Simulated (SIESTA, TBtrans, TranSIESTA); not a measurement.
# Green-function transport: Bi chain with an O atom on top of one atom

Aim: the current through Bi chain with an O atom on top of one atom as the bias grows, with the potential solved under bias. The current runs along the third cell vector; the first and last atoms are layers of the leads.

Calculated with SIESTA 5.4.2, TranSIESTA 5.4.2 and TBtrans 5.4.2; PBE, numerical atomic orbitals (DZP), PseudoDojo norm-conserving files converted to PSML; Green functions with half-infinite leads, in the first sound run; inputs show where later runs differ.

This is a report of a sequence of runs, with most program output left out.

## 1. Set-up

The cell holds 12 atoms: 11 Bi and 1 O. Its edges and angles: a = 9.000 Å, b = 9.000 Å, c = 31.900 Å, α = 90.0°, β = 90.0°, γ = 90.0°. Regions: left electrode layer, 3 atoms (3 Bi); scattering region, 6 atoms (5 Bi and 1 O); right electrode layer, 3 atoms (3 Bi). Vacuum lies along a and b. The structure's axis is c.

Structure file:

```cif
data_structure
_symmetry_space_group_name_H-M 'P 1'
_symmetry_Int_Tables_number 1
_cell_length_a 9.0000
_cell_length_b 9.0000
_cell_length_c 31.9000
_cell_angle_alpha 90.000
_cell_angle_beta 90.000
_cell_angle_gamma 90.000
_cell_volume 2583.90
loop_
_atom_site_label
_atom_site_type_symbol
_atom_site_fract_x
_atom_site_fract_y
_atom_site_fract_z
_atom_site_occupancy
Bi1 Bi 0.50000 0.50000 0.04545 1
Bi2 Bi 0.50000 0.50000 0.13636 1
Bi3 Bi 0.50000 0.50000 0.22727 1
Bi4 Bi 0.50000 0.50000 0.31818 1
Bi5 Bi 0.50000 0.50000 0.40909 1
Bi6 Bi 0.50000 0.50000 0.50000 1
O7 O 0.70358 0.50000 0.50000 1
Bi8 Bi 0.50000 0.50000 0.59091 1
Bi9 Bi 0.50000 0.50000 0.68182 1
Bi10 Bi 0.50000 0.50000 0.77273 1
Bi11 Bi 0.50000 0.50000 0.86364 1
Bi12 Bi 0.50000 0.50000 0.95455 1
```

## 2. The electrode

First the electrode alone: a periodic run of one principal layer, saved for the self-energies. Its Fermi level is the reference for all that follows.

Contents of ELEC.fdf:

```
SystemLabel ELEC
NumberOfAtoms 3
NumberOfSpecies 2
%block ChemicalSpeciesLabel
  1 83 Bi
  2 8 O
%endblock ChemicalSpeciesLabel
LatticeConstant 1.0 Ang
%block LatticeVectors
  9.000000 0.000000 0.000000
  0.000000 9.000000 0.000000
  0.000000 0.000000 8.700000
%endblock LatticeVectors
AtomicCoordinatesFormat Ang
%block AtomicCoordinatesAndAtomicSpecies
  4.500000 4.500000 1.450000 1
  4.500000 4.500000 4.350000 1
  4.500000 4.500000 7.250000 1
%endblock AtomicCoordinatesAndAtomicSpecies
XC.Functional GGA
XC.Authors PBE
PAO.BasisSize DZP
PAO.EnergyShift 0.01 Ry
PAO.SplitNorm 0.15
Mesh.Cutoff 300 Ry
ElectronicTemperature 300 K
Spin non-polarized
MaxSCFIterations 200
SCF.MustConverge true
SCF.DM.Tolerance 0.0001
SCF.H.Tolerance 0.001 eV
SCF.Mixer.Method Pulay
SCF.Mixer.Weight 0.1
SCF.Mixer.History 10
WriteMullikenPop 1
%block kgrid.MonkhorstPack
  1 0 0 0.0
  0 1 0 0.0
  0 0 36 0.0
%endblock kgrid.MonkhorstPack
Diag.ParallelOverK true
TS.HS.Save true
TS.DE.Save true
```

Command:

```sh
$ OMP_NUM_THREADS=1 mpirun -n 4 siesta ELEC.fdf > main.lead.out
```

Elapsed: 3.5 s, on 4 MPI ranks of Arm Neoverse V1, shared host; peak memory 0.75 GiB.

This step gave:

```yaml
free_energy: -6690.7735 eV
fermi_energy: -4.031 eV
orbitals: 54
largest_coupling_past_the_next_principal_layer: 0 eV
```

SIESTA lists orbital radii in bohr. The longest on the lead's atoms, 7.03 bohr, is 3.72 Å, so two such orbitals overlap up to 7.43 Å; the nearest atoms of layers two apart are 11.60 Å apart. The projectors of the pseudopotentials let the Hamiltonian reach a little farther than the overlap.

A principal layer may touch only the next one. The stored Hamiltonian has no element past the next layer.

## 3. The junction at zero bias

This step: PBE, numerical atomic orbitals (DZP), PseudoDojo norm-conserving files converted to PSML; open system by non-equilibrium Green functions (TranSIESTA 5.4.2).

The scattering region is made self-consistent with the leads attached; the density comes from a contour in the complex plane, and the charge is free to flow in or out.

Contents of DEV.fdf:

```
SystemLabel DEV
NumberOfAtoms 12
NumberOfSpecies 2
%block ChemicalSpeciesLabel
  1 83 Bi
  2 8 O
%endblock ChemicalSpeciesLabel
LatticeConstant 1.0 Ang
%block LatticeVectors
  9.000000 0.000000 0.000000
  0.000000 9.000000 0.000000
  0.000000 0.000000 31.900000
%endblock LatticeVectors
AtomicCoordinatesFormat Ang
%block AtomicCoordinatesAndAtomicSpecies
  4.500000 4.500000 1.450000 1
  4.500000 4.500000 4.350000 1
  4.500000 4.500000 7.250000 1
  4.500000 4.500000 10.150000 1
  4.500000 4.500000 13.050000 1
  4.500000 4.500000 15.950000 1
  6.332200 4.500000 15.950000 2
  4.500000 4.500000 18.850000 1
  4.500000 4.500000 21.750000 1
  4.500000 4.500000 24.650000 1
  4.500000 4.500000 27.550000 1
  4.500000 4.500000 30.450000 1
%endblock AtomicCoordinatesAndAtomicSpecies
XC.Functional GGA
XC.Authors PBE
PAO.BasisSize DZP
PAO.EnergyShift 0.01 Ry
PAO.SplitNorm 0.15
Mesh.Cutoff 300 Ry
ElectronicTemperature 300 K
Spin non-polarized
MaxSCFIterations 200
SCF.MustConverge true
SCF.DM.Tolerance 0.002
SCF.H.Tolerance 0.03 eV
TS.SCF.DM.Tolerance 0.0001
TS.SCF.H.Tolerance 2.205e-04 Ry
SCF.Mixer.Method Pulay
SCF.Mixer.Weight 0.1
SCF.Mixer.History 10
WriteMullikenPop 1
%block kgrid.MonkhorstPack
  1 0 0 0.0
  0 1 0 0.0
  0 0 5 0.0
%endblock kgrid.MonkhorstPack
%block TS.Elecs
  Left
  Right
%endblock TS.Elecs
%block TS.Elec.Left
  HS ELEC.TSHS
  DM-init bulk
  chemical-potential Left
  semi-inf-direction -A3
  electrode-position 1
  bulk true
  Eta 0.0001 eV
  Out-of-core true
  tbt.Out-of-core false
%endblock TS.Elec.Left
%block TS.Elec.Right
  HS ELEC.TSHS
  DM-init bulk
  chemical-potential Right
  semi-inf-direction +A3
  electrode-position end -1
  bulk true
  Eta 0.0001 eV
  Out-of-core true
  tbt.Out-of-core false
%endblock TS.Elec.Right
%block TS.ChemPots
  Left
  Right
%endblock TS.ChemPots
%block TS.ChemPot.Left
  mu V/2
  contour.eq
    begin
      C-Left
      T-Left
    end
%endblock TS.ChemPot.Left
%block TS.Contour.C-Left
  part circle
  from -50.0 eV + V/2 to -10 kT + V/2
  points 25
  method g-legendre
%endblock TS.Contour.C-Left
%block TS.Contour.T-Left
  part tail
  from prev to inf
  points 10
  method g-fermi
%endblock TS.Contour.T-Left
%block TS.ChemPot.Right
  mu -V/2
  contour.eq
    begin
      C-Right
      T-Right
    end
%endblock TS.ChemPot.Right
%block TS.Contour.C-Right
  part circle
  from -50.0 eV - V/2 to -10 kT - V/2
  points 25
  method g-legendre
%endblock TS.Contour.C-Right
%block TS.Contour.T-Right
  part tail
  from prev to inf
  points 10
  method g-fermi
%endblock TS.Contour.T-Right
TS.Elecs.Neglect.Principal true
TS.Contours.Eq.Pole 2.5 eV
%block TS.Contours.nEq
  neq
%endblock TS.Contours.nEq
%block TS.Contour.nEq.neq
  part line
  from -|V|/2 - 5 kT to |V|/2 + 5 kT
  delta 0.02 eV
  method mid-rule
%endblock TS.Contour.nEq.neq
SaveElectrostaticPotential true
DM.UseSaveDM true
SolutionMethod transiesta
TS.Voltage 0 eV
TS.SCF.dQ.Converge false
TS.Contours.nEq.Eta 0.005 eV
```

Command:

```sh
$ OMP_NUM_THREADS=1 mpirun -n 4 siesta DEV.fdf > main.scf0.out
```

It took 26 s on 4 MPI ranks; peak memory 1.1 GiB.

Numbers from this step:

* orbitals: 211
* excess charge of the open region: -0.0037 e

The open region is not held to a fixed charge; it ends 0.0037 electron under neutrality, which is small. The largest force on an atom between the electrode layers and over 3 Å from them is 6.0 eV/Å, so this geometry lies far from its minimum at this level.

## 4. Transmission at zero bias

This step: PBE, numerical atomic orbitals (DZP), PseudoDojo norm-conserving files converted to PSML; open system by non-equilibrium Green functions (TBtrans 5.4.2).

With the Hamiltonian fixed, the transmission follows on an energy grid along the real axis; no further self-consistency is needed.

Contents of TBT.fdf:

```
TS.Voltage 0 eV
%block TBT.k
  1 0 0 0.0
  0 1 0 0.0
  0 0 1 0.0
%endblock TBT.k
%block TBT.Contour.line
  from -2.0125 eV to 2.0125 eV
  delta 0.025 eV
  method mid-rule
%endblock TBT.Contour.line
TBT.T.Bulk true
TBT.DOS.Gf true
TBT.T.Eig 3
TBT.Elecs.Eta 0.0001 eV
TBT.DOS.A true
TBT.Current.Orb true
%include DEV.fdf
```

Command:

```sh
$ OMP_NUM_THREADS=1 mpirun -n 4 tbtrans TBT.fdf > main.tbt0.out
```

Wall time 1.5 s (4 MPI ranks); peak memory 0.19 GiB.

This step gave:

* transmission at the Fermi level: 1.648
* open channels of the lead: 2.999
* conductance: 1.646 G₀
* thermopower: -2.501 μV/K

One spin. Table of transmission by energy, zero at the Fermi level:

```csv
energy (eV),transmission
-2.000,0.0884
-1.900,0.0299
-1.800,3.6e-4
-1.700,0.0252
-1.600,0.121
-1.500,0.285
-1.400,0.669
-1.300,0.809
-1.200,0.880
-1.100,0.928
-1.000,0.968
-0.900,1.01
-0.800,1.05
-0.700,1.10
-0.600,1.16
-0.500,1.24
-0.400,1.33
-0.300,1.42
-0.200,1.51
-0.100,1.58
0.000,1.65
0.100,1.70
0.200,1.73
0.300,1.76
0.400,1.78
0.500,1.79
0.600,1.80
0.700,1.81
0.800,1.82
0.900,1.82
1.000,1.82
1.025,1.82
1.100,1.82
1.200,1.82
1.300,1.81
1.400,1.80
1.500,1.77
1.600,1.73
1.700,1.61
1.800,0.975
1.900,0.978
2.000,0.979
```

Mulliken DOS an atom, one spin over height of the atomic layer and energy from the Fermi level.

Ten even steps from '_' (0.04 states/eV) to '@' (1.47 states/eV), each cell a mean:
```
__________
::......::
==::..::==
==::..::==
==::..::==
==::..::==
==--..--==
----..----
----..----
::==..==::
..==..==..
..++..++..
..++..++..
..++..++..
--++..++--
++++..++++
%%++..++%%
@@==..==@@
##--..--##
____..____
____..____
____..____
```
Columns: height of the atomic layer (Å) from 10.2 to 21.8; rows upwards: energy from the Fermi level (eV) from -2 to 2.

One spin. The open channels of the lead by energy, zero at the Fermi level:

| energy (eV) | open channels of the lead |
| --- | --- |
| -2.000 | 1.000 |
| -1.900 | 1.000 |
| -1.800 | 1.000 |
| -1.700 | 1.000 |
| -1.600 | 1.000 |
| -1.500 | 1.000 |
| -1.400 | 3.00 |
| -1.300 | 3.00 |
| -1.200 | 3.00 |
| -1.100 | 3.00 |
| -1.000 | 3.00 |
| -0.900 | 3.00 |
| -0.800 | 3.00 |
| -0.700 | 3.00 |
| -0.600 | 3.00 |
| -0.500 | 3.00 |
| -0.400 | 3.00 |
| -0.300 | 3.00 |
| -0.200 | 3.00 |
| -0.100 | 3.00 |
| 0.000 | 3.00 |
| 0.100 | 3.00 |
| 0.200 | 3.00 |
| 0.300 | 3.00 |
| 0.400 | 3.00 |
| 0.500 | 3.00 |
| 0.600 | 3.00 |
| 0.700 | 3.00 |
| 0.800 | 3.00 |
| 0.900 | 3.00 |
| 1.000 | 3.00 |
| 1.100 | 3.00 |
| 1.200 | 3.00 |
| 1.300 | 3.00 |
| 1.400 | 3.00 |
| 1.500 | 3.00 |
| 1.600 | 3.00 |
| 1.700 | 3.00 |
| 1.800 | 1.000 |
| 1.900 | 1.000 |
| 2.000 | 1.000 |

One spin; device region. Density of states, device against energy, zero at the Fermi level; read off at these points:

energy (eV), density of states, device (states/eV) and a bar:
```
    -2.00       0.85 ###
    -1.90       0.94 ####
    -1.80       1.02 ####
    -1.70       1.09 #####
    -1.60       1.12 #####
    -1.50       1.13 #####
    -1.40       3.74 #######################
    -1.30       4.78 ##############################
    -1.25       4.85 ##############################
    -1.20       4.82 ##############################
    -1.10       4.62 ############################
    -1.00       4.34 ###########################
    -0.90       4.04 #########################
    -0.80       3.74 #######################
    -0.70       3.46 #####################
    -0.60       3.22 ###################
    -0.50       3.01 ##################
    -0.40       2.85 #################
    -0.30       2.73 ################
    -0.20       2.65 ###############
    -0.10       2.60 ###############
     0.00       2.57 ###############
     0.10       2.56 ###############
     0.20       2.56 ###############
     0.30       2.58 ###############
     0.40       2.60 ###############
     0.50       2.62 ###############
     0.60       2.65 ###############
     0.70       2.67 ###############
     0.80       2.68 ###############
     0.90       2.69 ################
     1.00       2.68 ###############
     1.10       2.66 ###############
     1.20       2.64 ###############
     1.30       2.59 ###############
     1.40       2.54 ###############
     1.50       2.47 ##############
     1.60       2.39 ##############
     1.70       2.29 #############
     1.80       0.41 
     1.90       0.37 
     2.00       0.37
```

The eigenchannel transmission by energy, zero at the Fermi level:

| energy (eV) | channel 1 | channel 2 | channel 3 |
| --- | --- | --- | --- |
| -2.000 | 0.0884 | 1.4e-11 | 2.4e-12 |
| -1.800 | 3.6e-4 | 5.8e-9 | 1.4e-11 |
| -1.600 | 0.121 | 4.5e-10 | 1.3e-11 |
| -1.400 | 0.642 | 0.0261 | 9.8e-4 |
| -1.200 | 0.806 | 0.0739 | 6.7e-6 |
| -1.000 | 0.875 | 0.0874 | 0.00553 |
| -0.800 | 0.917 | 0.0958 | 0.0357 |
| -0.600 | 0.942 | 0.117 | 0.104 |
| -0.400 | 0.958 | 0.259 | 0.111 |
| -0.200 | 0.968 | 0.423 | 0.116 |
| 0.000 | 0.975 | 0.554 | 0.119 |
| 0.200 | 0.979 | 0.637 | 0.118 |
| 0.400 | 0.982 | 0.686 | 0.113 |
| 0.600 | 0.983 | 0.716 | 0.105 |
| 0.800 | 0.984 | 0.737 | 0.0936 |
| 1.000 | 0.985 | 0.753 | 0.0807 |
| 1.200 | 0.985 | 0.764 | 0.0657 |
| 1.400 | 0.985 | 0.764 | 0.0483 |
| 1.600 | 0.983 | 0.719 | 0.0269 |
| 1.800 | 0.975 | 1.4e-5 | 3.9e-8 |
| 2.000 | 0.979 | 5.7e-9 | 6.8e-11 |

The conductance is 1.65 G0. The largest eigenchannels at the Fermi level pass 0.97, 0.55 and 0.12. By hand: With G0 = 2e²/h = 77.48 µS, G = 1.65 × 77.48 µS = 128 µS, a resistance of 7.84 kΩ. Mott's formula S = −(π²k²T/3e) d ln T/dE has the factor 7.33 µV/K × eV at 300 K; T(−0.05 eV) = 1.618 and T(+0.05 eV) = 1.674 give a slope of 0.341 per eV and S ≈ -2.50 µV/K, against -2.50 from the full integral. The shot noise follows from the channels: F = ΣT(1 − T)/ΣT = 0.376 / 1.65 = 0.23.

## 5. Self-consistent junction under bias, case first run, bias 0.2 V

This step: PBE, numerical atomic orbitals (DZP), PseudoDojo norm-conserving files converted to PSML; open system by non-equilibrium Green functions (TranSIESTA 5.4.2).

The lower lead's level is set to +0.1 eV and the upper one's to -0.1 eV. The run starts from the density of the voltage before, since a large jump in bias often fails to converge.

Edit DEV.fdf of step 3 so:

```diff
@@ -36,3 +36,3 @@
 Spin non-polarized
-MaxSCFIterations 200
+MaxSCFIterations 120
 SCF.MustConverge true
@@ -41,6 +41,6 @@
 TS.SCF.DM.Tolerance 0.0001
-TS.SCF.H.Tolerance 2.205e-04 Ry
+TS.SCF.H.Tolerance 3.675e-04 Ry
 SCF.Mixer.Method Pulay
 SCF.Mixer.Weight 0.1
-SCF.Mixer.History 10
+SCF.Mixer.History 4
 WriteMullikenPop 1
@@ -135,3 +135,3 @@
 SolutionMethod transiesta
-TS.Voltage 0 eV
+TS.Voltage 0.2 eV
 TS.SCF.dQ.Converge false
```

Command:

```sh
$ OMP_NUM_THREADS=1 mpirun -n 4 siesta DEV.fdf > main.scf0.2.out
```

Elapsed: 14 s, on 4 MPI ranks; peak memory 1.1 GiB.

Numbers from this step:

* excess charge of the open region: -0.00355 e

Electrostatic, mean over the points within 1.5 Å of the atoms' projections. Potential energy less that at 0 V, bias 0.2 V against z:

```csv
z (Å),"potential energy less that at 0 V, bias 0.2 V (eV)"
0,0.100
1,0.0981
2,0.0962
3,0.0945
4,0.0930
5,0.0920
6,0.0922
7,0.0951
8,0.0970
9,0.0784
10,0.0585
11,0.0414
12,0.0480
13,0.0701
14,0.0573
15,0.0233
16,-5.1e-4
17,-0.0254
18,-0.0578
19,-0.0672
20,-0.0441
21,-0.0393
22,-0.0553
23,-0.0795
24,-0.0979
25,-0.0951
26,-0.0925
27,-0.0925
28,-0.0936
29,-0.0951
30,-0.0969
31,-0.0988
```

The open region is not held to a fixed charge; it ends 0.0036 electron under neutrality, which is small. Over a third of the bias falls in the electrode layers or within 2 Å of them; a longer scattering region was not tried.

## 6. Transmission and current under bias, case first run, bias 0.2 V

This step: PBE, numerical atomic orbitals (DZP), PseudoDojo norm-conserving files converted to PSML; open system by non-equilibrium Green functions (TBtrans 5.4.2).

The transmission is formed anew from the Hamiltonian under bias, and the current is its integral weighted by the difference of the leads' Fermi functions.

Edit TBT.fdf of step 4 so:

```diff
@@ -1,2 +1,2 @@
-TS.Voltage 0 eV
+TS.Voltage 0.2 eV
 %block TBT.k
```

Command:

```sh
$ OMP_NUM_THREADS=1 mpirun -n 4 tbtrans TBT.fdf > main.tbt0.2.out
```

Wall time 1.5 s (4 MPI ranks); peak memory 0.19 GiB.

Numbers from this step:

```yaml
transmission_at_the_fermi_level: 1.646
current: 2.54e-5 A, both spins
```

One spin; bias 0.2 V. Transmission against energy, zero at the mean Fermi level:

| energy (eV) | transmission |
| --- | --- |
| -2.000 | 0.0866 |
| -1.900 | 0.0285 |
| -1.800 | 1.9e-4 |
| -1.700 | 0.0273 |
| -1.600 | 0.127 |
| -1.500 | 0.387 |
| -1.400 | 0.571 |
| -1.300 | 0.809 |
| -1.200 | 0.888 |
| -1.100 | 0.934 |
| -1.000 | 0.972 |
| -0.900 | 1.01 |
| -0.800 | 1.05 |
| -0.700 | 1.10 |
| -0.600 | 1.16 |
| -0.500 | 1.24 |
| -0.400 | 1.33 |
| -0.300 | 1.42 |
| -0.200 | 1.50 |
| -0.100 | 1.58 |
| 0.000 | 1.65 |
| 0.100 | 1.70 |
| 0.200 | 1.73 |
| 0.300 | 1.76 |
| 0.400 | 1.78 |
| 0.500 | 1.80 |
| 0.600 | 1.81 |
| 0.700 | 1.81 |
| 0.800 | 1.82 |
| 0.900 | 1.82 |
| 0.975 | 1.82 |
| 1.000 | 1.82 |
| 1.100 | 1.82 |
| 1.200 | 1.81 |
| 1.300 | 1.80 |
| 1.400 | 1.79 |
| 1.500 | 1.75 |
| 1.600 | 1.67 |
| 1.700 | 0.981 |
| 1.800 | 0.980 |
| 1.900 | 0.977 |
| 2.000 | 0.979 |

The current is 25.4 μA for both spins, so I/V is 1.64 G0. TBtrans prints one spin, half of that. By hand: Landauer's sum over the window from -0.1 to 0.1 eV: T at five even points is 1.58, 1.62, 1.65, 1.67, 1.70, Simpson's rule gives a mean of 1.64, and I ≈ 77.48 µS × 1.64 × 0.2 V = 25.5 μA, with sharp Fermi edges.

## 7. Self-consistent junction under bias, case first run, bias 0.4 V

This step: PBE, numerical atomic orbitals (DZP), PseudoDojo norm-conserving files converted to PSML; open system by non-equilibrium Green functions (TranSIESTA 5.4.2).

The bias moves on to 0.4 V from the last converged density.

Edit DEV.fdf of step 5 so:

```diff
@@ -135,3 +135,3 @@
 SolutionMethod transiesta
-TS.Voltage 0.2 eV
+TS.Voltage 0.4 eV
 TS.SCF.dQ.Converge false
```

Command:

```sh
$ OMP_NUM_THREADS=1 mpirun -n 4 siesta DEV.fdf > main.scf0.4.out
```

It took 14 s on 4 MPI ranks; peak memory 1.1 GiB.

Electrostatic, mean over the points within 1.5 Å of the atoms' projections. Table of potential energy less that at 0 V, bias 0.4 V by z:

```
z (Å)  potential energy less that at 0 V, bias 0.4 V (eV)
    0                                               0.200
    2                                               0.192
    4                                               0.186
    6                                               0.184
    8                                               0.193
   10                                               0.119
   12                                              0.0940
   14                                               0.112
   16                                            -0.00590
   18                                              -0.119
   20                                             -0.0919
   22                                              -0.112
   24                                              -0.197
   26                                              -0.186
   28                                              -0.188
   30                                              -0.194
```

The open region is not held to a fixed charge; it ends 0.0039 electron under neutrality, which is small. Over a third of the bias falls in the electrode layers or within 2 Å of them; a longer scattering region was not tried.

## 8. Transmission and current under bias, case first run, bias 0.4 V

This step: PBE, numerical atomic orbitals (DZP), PseudoDojo norm-conserving files converted to PSML; open system by non-equilibrium Green functions (TBtrans 5.4.2).

Edit TBT.fdf of step 6 so:

```diff
@@ -1,2 +1,2 @@
-TS.Voltage 0.2 eV
+TS.Voltage 0.4 eV
 %block TBT.k
```

Command:

```sh
$ OMP_NUM_THREADS=1 mpirun -n 4 tbtrans TBT.fdf > main.tbt0.4.out
```

Elapsed: 1.5 s, on 4 MPI ranks; peak memory 0.2 GiB.

One spin; bias 0.4 V. The transmission by energy, zero at the mean Fermi level:

```
energy (eV)  transmission
     -2.000        0.0812
     -1.900        0.0246
     -1.800        7.4e-6
     -1.700        0.0343
     -1.600         0.229
     -1.500         0.419
     -1.400         0.569
     -1.300         0.692
     -1.200         0.911
     -1.100         0.954
     -1.000         0.984
     -0.900          1.02
     -0.800          1.06
     -0.700          1.10
     -0.600          1.16
     -0.500          1.23
     -0.400          1.31
     -0.300          1.40
     -0.200          1.49
     -0.100          1.57
      0.000          1.64
      0.100          1.69
      0.200          1.74
      0.300          1.77
      0.400          1.79
      0.500          1.80
      0.600          1.81
      0.700          1.82
      0.800          1.83
      0.900          1.83
      1.000          1.83
      1.100          1.82
      1.200          1.81
      1.300          1.79
      1.400          1.75
      1.500          1.66
      1.600         0.981
      1.700         0.981
      1.800         0.981
      1.900         0.980
      2.000         0.979
```

The current is 50.5 μA for both spins, so I/V is 1.63 G0. TBtrans prints one spin, half of that.

[end of part 1 of 3]

[Logs are printed without paths, hosts, clocks, repeated set-up lines and the standing remarks that a program may print on its own settings, such as how far it seeks lower states.]

[Hosts, paths, dates, database ids (printed as entryN), source tags and the programs' standing remarks are cut or masked in the printed files.]
